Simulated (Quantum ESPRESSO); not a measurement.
## Si (2H polytype, cell built by hand): band edges, effective masses and transport

Aim: where do the bands of Si (2H polytype, cell built by hand) have their extrema, how heavy are electrons and holes, and what Seebeck coefficient follows?

Main program and level: Quantum ESPRESSO 7.5; DFT PBEsol, scalar-relativistic, plane waves, GBRV ultrasoft pseudopotentials.

This is not the structure that Si takes at ambient pressure and room temperature (diamond type); it is a model or a phase of other conditions.

## Step 1: The starting structure

Symmetry: P6_3/mmc, No. 194, hexagonal system. Conventional cell: a = 3.840 Å, b = 3.840 Å, c = 6.271 Å, α = 90.00°, β = 90.00°, γ = 120.00°. Nearest to Si lie 4 Si at 2.35 Å.

Structure file:

```cif
data_structure
_symmetry_space_group_name_H-M 'P6_3/mmc'
_symmetry_Int_Tables_number 194
_cell_length_a 3.8400
_cell_length_b 3.8400
_cell_length_c 6.2707
_cell_angle_alpha 90.000
_cell_angle_beta 90.000
_cell_angle_gamma 120.000
_cell_volume 80.08
loop_
_atom_site_label
_atom_site_type_symbol
_atom_site_symmetry_multiplicity
_atom_site_Wyckoff_symbol
_atom_site_fract_x
_atom_site_fract_y
_atom_site_fract_z
_atom_site_occupancy
Si1 Si 4 f 0.33333 0.66667 0.56250 1
```

## Step 2: A first look on a coarse mesh

A cheap first run: it tells metal from semiconductor and sets the mesh and the occupations of what follows.

probe.in

```
 &control
    calculation='scf',
    prefix='x',
    outdir='./tmp',
    pseudo_dir='./pseudo',
    tprnfor=.true.,
    tstress=.true.,
    verbosity='high',
 /
 &system
    ibrav=0,
    nat=4,
    ntyp=1,
    ecutwfc=40.0,
    ecutrho=240.0,
    occupations='smearing',
    smearing='gaussian',
    degauss=0.01,
 /
 &electrons
    conv_thr=1.0d-07,
    mixing_beta=0.7,
    electron_maxstep=100,
 /
ATOMIC_SPECIES
 Si     28.0850  Si.upf
CELL_PARAMETERS angstrom
     3.840000000    0.000000000    0.000000000
    -1.920000000    3.325538000    0.000000000
     0.000000000    0.000000000    6.270694000
ATOMIC_POSITIONS crystal
 Si     0.333333000   0.666667000   0.562500000
 Si     0.666667000   0.333333000   0.062500000
 Si     0.333333000   0.666667000   0.937500000
 Si     0.666667000   0.333333000   0.437500000
K_POINTS automatic
 6 6 4 0 0 0
```

The run is started by

```bash
$ OMP_NUM_THREADS=1 mpirun -n 4 pw.x -nk 4 -in probe.in > probe.out
```

The program printed:

```text
Program PWSCF v.7.5

     This program is part of the open-source Quantum ESPRESSO suite
     for quantum simulation of materials; please cite
         "P. Giannozzi et al., J. Phys.:Condens. Matter 21 395502 (2009);
         "P. Giannozzi et al., J. Phys.:Condens. Matter 29 465901 (2017);
         "P. Giannozzi et al., J. Chem. Phys. 152 154105 (2020);
     in publications or presentations arising from this work. More details at

     Message from routine setup:
     using ibrav=0 with symmetry is DISCOURAGED, use correct ibrav instead

     G-vector sticks info
     --------------------
     sticks:   dense  smooth     PW     G-vecs:    dense   smooth      PW
     Sum         859     583    169                33941    18425    3027

     Using Slab Decomposition

     bravais-lattice index     =            0
     lattice parameter (alat)  =       7.2565  a.u.
     unit-cell volume          =     540.3876 (a.u.)^3
     number of atoms/cell      =            4
     number of atomic types    =            1
     number of electrons       =        16.00
     number of Kohn-Sham states=           12
     kinetic-energy cutoff     =      40.0000  Ry
     charge density cutoff     =     240.0000  Ry
     scf convergence threshold =      1.0E-07
     mixing beta               =       0.7000
     number of iterations used =            8  plain     mixing
     Exchange-correlation= SLA  PW   PSX  PSC
                           (   1   4  10   8   0   0   0)

     celldm(1)=   7.256548  celldm(2)=   0.000000  celldm(3)=   0.000000
     celldm(4)=   0.000000  celldm(5)=   0.000000  celldm(6)=   0.000000

     crystal axes: (cart. coord. in units of alat)
               a(1) = (   1.000000   0.000000   0.000000 )
               a(2) = (  -0.500000   0.866026   0.000000 )
               a(3) = (   0.000000   0.000000   1.632993 )

     reciprocal axes: (cart. coord. in units 2 pi/alat)
               b(1) = (  1.000000  0.577350 -0.000000 )
               b(2) = (  0.000000  1.154700  0.000000 )
               b(3) = (  0.000000 -0.000000  0.612372 )

     PseudoPot. # 1 for Si read from file:
     ./pseudo/Si.upf
     Pseudo is Ultrasoft + core correction, Zval =  4.0
     Using radial grid of  899 points,  6 beta functions with:
                l(1) =   0
                l(2) =   0
                l(3) =   1
                l(4) =   1
                l(5) =   2
                l(6) =   2
     Q(r) pseudized with  8 coefficients,  rinner =    0.900   0.900   0.900
                                                       0.900   0.900

     atomic species   valence    mass     pseudopotential
     Si                4.00    28.08500     Si( 1.00)

     24 Sym. Ops., with inversion, found (12 have fractional translation)

                                    s                        frac. trans.

      isym =  1     identity

 cryst.   s( 1) = (     1          0          0      )
                  (     0          1          0      )
                  (     0          0          1      )

 cart.    s( 1) = (  1.0000000  0.0000000  0.0000000 )
                  (  0.0000000  1.0000000  0.0000000 )
                  (  0.0000000  0.0000000  1.0000000 )

      isym =  2     180 deg rotation - cart. axis [0,0,1]

 cryst.   s( 2) = (    -1          0          0      )    f =(  0.0000000 )
                  (     0         -1          0      )       (  0.0000000 )
                  (     0          0          1      )       (  0.5000000 )

 cart.    s( 2) = ( -1.0000000  0.0000000  0.0000000 )    f =(  0.0000000 )
                  (  0.0000000 -1.0000000  0.0000000 )       (  0.0000000 )
                  (  0.0000000  0.0000000  1.0000000 )       (  0.8164966 )

      isym =  3     180 deg rotation - cart. axis [0,1,0]

 cryst.   s( 3) = (    -1          0          0      )    f =(  0.0000010 )
                  (     1          1          0      )       (  0.0000000 )
                  (     0          0         -1      )       (  0.5000000 )

 cart.    s( 3) = ( -1.0000000  0.0000000  0.0000000 )    f =(  0.0000010 )
                  (  0.0000000  1.0000000  0.0000000 )       (  0.0000000 )
                  (  0.0000000  0.0000000 -1.0000000 )       (  0.8164966 )

      isym =  4     180 deg rotation - cart. axis [1,0,0]

 cryst.   s( 4) = (     1          0          0      )
                  (    -1         -1          0      )
                  (     0          0         -1      )

 cart.    s( 4) = (  1.0000000  0.0000000  0.0000000 )
                  (  0.0000000 -1.0000000  0.0000000 )
                  (  0.0000000  0.0000000 -1.0000000 )

      isym =  5      60 deg rotation - cryst. axis [0,0,1]

 cryst.   s( 5) = (     1          1          0      )    f =(  0.0000010 )
                  (    -1          0          0      )       (  0.0000000 )
                  (     0          0          1      )       (  0.5000000 )

 cart.    s( 5) = (  0.5000000 -0.8660253  0.0000000 )    f =(  0.0000010 )
                  (  0.8660255  0.5000000  0.0000000 )       (  0.0000000 )
                  (  0.0000000  0.0000000  1.0000000 )       (  0.8164966 )

      isym =  6      60 deg rotation - cryst. axis [0,0,-1]

 cryst.   s( 6) = (     0         -1          0      )    f =(  0.0000000 )
                  (     1          1          0      )       ( -0.0000010 )
                  (     0          0          1      )       (  0.5000000 )

 cart.    s( 6) = (  0.5000000  0.8660253  0.0000000 )    f =(  0.0000005 )
                  ( -0.8660255  0.5000000  0.0000000 )       ( -0.0000009 )
                  (  0.0000000  0.0000000  1.0000000 )       (  0.8164966 )

      isym =  7     120 deg rotation - cryst. axis [0,0,1]

 cryst.   s( 7) = (     0          1          0      )
                  (    -1         -1          0      )
                  (     0          0          1      )

 cart.    s( 7) = ( -0.5000000 -0.8660253  0.0000000 )
                  (  0.8660255 -0.5000000  0.0000000 )
                  (  0.0000000  0.0000000  1.0000000 )

      isym =  8     120 deg rotation - cryst. axis [0,0,-1]

 cryst.   s( 8) = (    -1         -1          0      )
                  (     1          0          0      )
                  (     0          0          1      )

 cart.    s( 8) = ( -0.5000000  0.8660253  0.0000000 )
                  ( -0.8660255 -0.5000000  0.0000000 )
                  (  0.0000000  0.0000000  1.0000000 )

      isym =  9     180 deg rotation - cryst. axis [1,-1,0]

 cryst.   s( 9) = (     0         -1          0      )    f =(  0.0000000 )
[...]
occupation numbers
[...]
k = 0.0000-0.5774 0.0000 (  2296 PWs)   bands (ev):

[...]
occupation numbers
[...]
k = 0.0000-0.5774 0.1531 (  2312 PWs)   bands (ev):

[...]
occupation numbers
[...]
k = 0.0000-0.5774-0.3062 (  2296 PWs)   bands (ev):

[...]
occupation numbers
[...]
k = 0.1667 0.2887 0.0000 (  2293 PWs)   bands (ev):

[...]
occupation numbers
[...]
k = 0.1667 0.2887 0.1531 (  2307 PWs)   bands (ev):

[...]
occupation numbers
[...]
k = 0.1667 0.2887-0.3062 (  2314 PWs)   bands (ev):

[...]
occupation numbers
[...]
k = 0.1667 0.4811 0.0000 (  2316 PWs)   bands (ev):

[...]
occupation numbers
[...]
k = 0.1667 0.4811 0.1531 (  2309 PWs)   bands (ev):

[...]
occupation numbers
[...]
k = 0.1667 0.4811-0.3062 (  2306 PWs)   bands (ev):

    -3.0590  -3.0590  -0.4956  -0.4956   2.7409   2.7409   4.1690   4.1690
     8.0302   8.0302   9.3981   9.3982

     occupation numbers
     1.0000   1.0000   1.0000   1.0000   1.0000   1.0000   1.0000   1.0000
     0.0000   0.0000   0.0000   0.0000

          k = 0.3333 0.5774 0.0000 (  2289 PWs)   bands (ev):

    -2.7062  -2.7061  -0.1538  -0.1537   1.1209   2.7563   2.7564   3.0677
     7.1159  11.9278  11.9280  11.9889

     occupation numbers
     1.0000   1.0000   1.0000   1.0000   1.0000   1.0000   1.0000   1.0000
     0.0000   0.0000   0.0000   0.0000

          k = 0.3333 0.5774 0.1531 (  2304 PWs)   bands (ev):

    -2.5765  -2.5765  -0.6242  -0.6241   1.3099   2.6081   3.5379   3.5379
     7.9993   9.3711   9.3711  12.1280

     occupation numbers
     1.0000   1.0000   1.0000   1.0000   1.0000   1.0000   1.0000   1.0000
     0.0000   0.0000   0.0000   0.0000

          k = 0.3333 0.5774-0.3062 (  2292 PWs)   bands (ev):

    -2.3989  -2.3989  -1.0545  -1.0545   1.8505   1.8505   4.4450   4.4450
     7.9592   7.9592   9.9899   9.9900

     occupation numbers
     1.0000   1.0000   1.0000   1.0000   1.0000   1.0000   1.0000   1.0000
     0.0000   0.0000   0.0000   0.0000

     the Fermi energy is     6.5109 ev

!    total energy              =     -38.23493308 Ry
     estimated scf accuracy    <       0.00000010 Ry
     smearing contrib. (-TS)   =      -0.00008294 Ry
     internal energy E=F+TS    =     -38.23485013 Ry

     The total energy is F=E-TS. E is the sum of the following terms:
     one-electron contribution =      10.12811712 Ry
     hartree contribution      =       2.23901729 Ry
     xc contribution           =     -17.05700005 Ry
     ewald contribution        =     -33.54498449 Ry

     convergence has been achieved in   5 iterations

     Forces acting on atoms (cartesian axes, Ry/au):

     atom    1 type  1   force =    -0.00000000   -0.00000000   -0.00249072
     atom    2 type  1   force =    -0.00000000    0.00000000   -0.00249072
     atom    3 type  1   force =    -0.00000000   -0.00000000    0.00249072
     atom    4 type  1   force =     0.00000000    0.00000000    0.00249072
     The non-local contrib.  to forces
     atom    1 type  1   force =    -0.00000000    0.00000000   -0.00410207
     atom    2 type  1   force =     0.00000000    0.00000000   -0.00410207
     atom    3 type  1   force =     0.00000000   -0.00000000    0.00410207
     atom    4 type  1   force =    -0.00000000   -0.00000000    0.00410207
     The ionic contribution  to forces
     atom    1 type  1   force =     0.00000505   -0.00000255    0.02408591
     atom    2 type  1   force =    -0.00000505    0.00000255    0.02408591
     atom    3 type  1   force =     0.00000505   -0.00000255   -0.02408591
     atom    4 type  1   force =    -0.00000505    0.00000255   -0.02408591
     The local contribution  to forces
     atom    1 type  1   force =    -0.00000013   -0.00000013   -0.02274499
     atom    2 type  1   force =    -0.00000197    0.00000135   -0.02274679
     atom    3 type  1   force =     0.00000224   -0.00000150    0.02274532
     atom    4 type  1   force =    -0.00000435    0.00000272    0.02274712
     The core correction contribution to forces
[...]
The Hubbard contrib.    to forces
     atom    1 type  1   force =     0.00000000    0.00000000    0.00000000
     atom    2 type  1   force =     0.00000000    0.00000000    0.00000000
     atom    3 type  1   force =     0.00000000    0.00000000    0.00000000
     atom    4 type  1   force =     0.00000000    0.00000000    0.00000000
     The SCF correction term to forces
     atom    1 type  1   force =    -0.00000000    0.00000000   -0.00001283
     atom    2 type  1   force =     0.00000000   -0.00000000   -0.00001283
     atom    3 type  1   force =    -0.00000000    0.00000000    0.00001283
     atom    4 type  1   force =     0.00000000   -0.00000000    0.00001283

     Total force =     0.004981     Total SCF correction =     0.000026

     Computing stress (Cartesian axis) and pressure

          total   stress  (Ry/bohr**3)                   (kbar)     P=        0.44
  -0.00004438   0.00000000   0.00000000           -6.53        0.00        0.00
   0.00000000  -0.00004438   0.00000000            0.00       -6.53        0.00
   0.00000000   0.00000000   0.00009782            0.00        0.00       14.39

     kinetic stress (kbar)   2188.64      0.00      0.00
                                0.00   2188.64      0.00
                                0.00      0.00   2200.92

     local   stress (kbar)   -230.80     -0.01      0.00
                               -0.01   -230.80     -0.00
                                0.00     -0.00   -427.06

     nonloc. stress (kbar)   1941.76     -0.00      0.00
                               -0.00   1941.76     -0.00
                                0.00      0.00   1935.60

     hartree stress (kbar)    181.19     -0.00      0.00
                               -0.00    181.19     -0.00
                                0.00     -0.00    247.14

     exc-cor stress (kbar)    993.85      0.00      0.00
                                0.00    993.85     -0.00
                                0.00     -0.00    994.13

     corecor stress (kbar)  -1989.22     -0.00     -0.00
                               -0.00  -1989.22      0.00
                               -0.00      0.00  -1988.58

     ewald   stress (kbar)  -3091.96      0.01      0.00
                                0.01  -3091.95      0.00
                                0.00      0.00  -2947.76

     hubbard stress (kbar)      0.00      0.00      0.00
                                0.00      0.00      0.00
                                0.00      0.00      0.00

     DFT-D   stress (kbar)      0.00      0.00      0.00
[...]
XDM     stress (kbar)      0.00      0.00      0.00
[...]
dft-nl  stress (kbar)      0.00      0.00      0.00
                                0.00      0.00      0.00
                                0.00      0.00      0.00

     TS-vdW  stress (kbar)      0.00      0.00      0.00
                                0.00      0.00      0.00
                                0.00      0.00      0.00

     MDB     stress (kbar)      0.00      0.00      0.00
                                0.00      0.00      0.00
                                0.00      0.00      0.00

     3D-RISM stress (kbar)      0.00      0.00      0.00
                                0.00      0.00      0.00
                                0.00      0.00      0.00

     Writing all to output data dir ./tmp/x.save/ :
     XML data file, charge density, pseudopotentials, collected wavefunctions

   JOB DONE.
```

It took 4.3 s on 4 MPI ranks of Intel Xeon Platinum 8488C (Sapphire Rapids), shared host; peak memory 0.08 GiB; 16 s of CPU time.

Numbers from this step:

| Property | Result |
| --- | --- |
| free energy | -520.2128 eV |
| energy per atom | -130.0531 eV |
| volume per atom | 20.02 Å³ |
| pressure | 0.04433 GPa |
| gap on the ground-state mesh | 0.2490 eV |

Force by atom:

```csv
atom,x (eV/Å),y (eV/Å),z (eV/Å),size
Si1,0.0000,0.0000,-0.0640,0.0640
Si2,0.0000,0.0000,-0.0640,0.0640
Si3,0.0000,0.0000,0.0640,0.0640
Si4,0.0000,0.0000,0.0640,0.0640
```

The cell starts near rest (0.0 GPa), and the mesh shows a gap of 0.25 eV.

(Part 1 of 5 ends here.)

[Launcher and loader lines and one remark on files are left out of these logs.]

[Logs are printed without paths, hosts, clocks, repeated set-up lines and the standing remarks that a program may print on its own settings, such as how far it seeks lower states.]

[Hosts, paths, dates, database ids (printed as entryN), source tags and the programs' standing remarks are cut or masked in the printed files.]
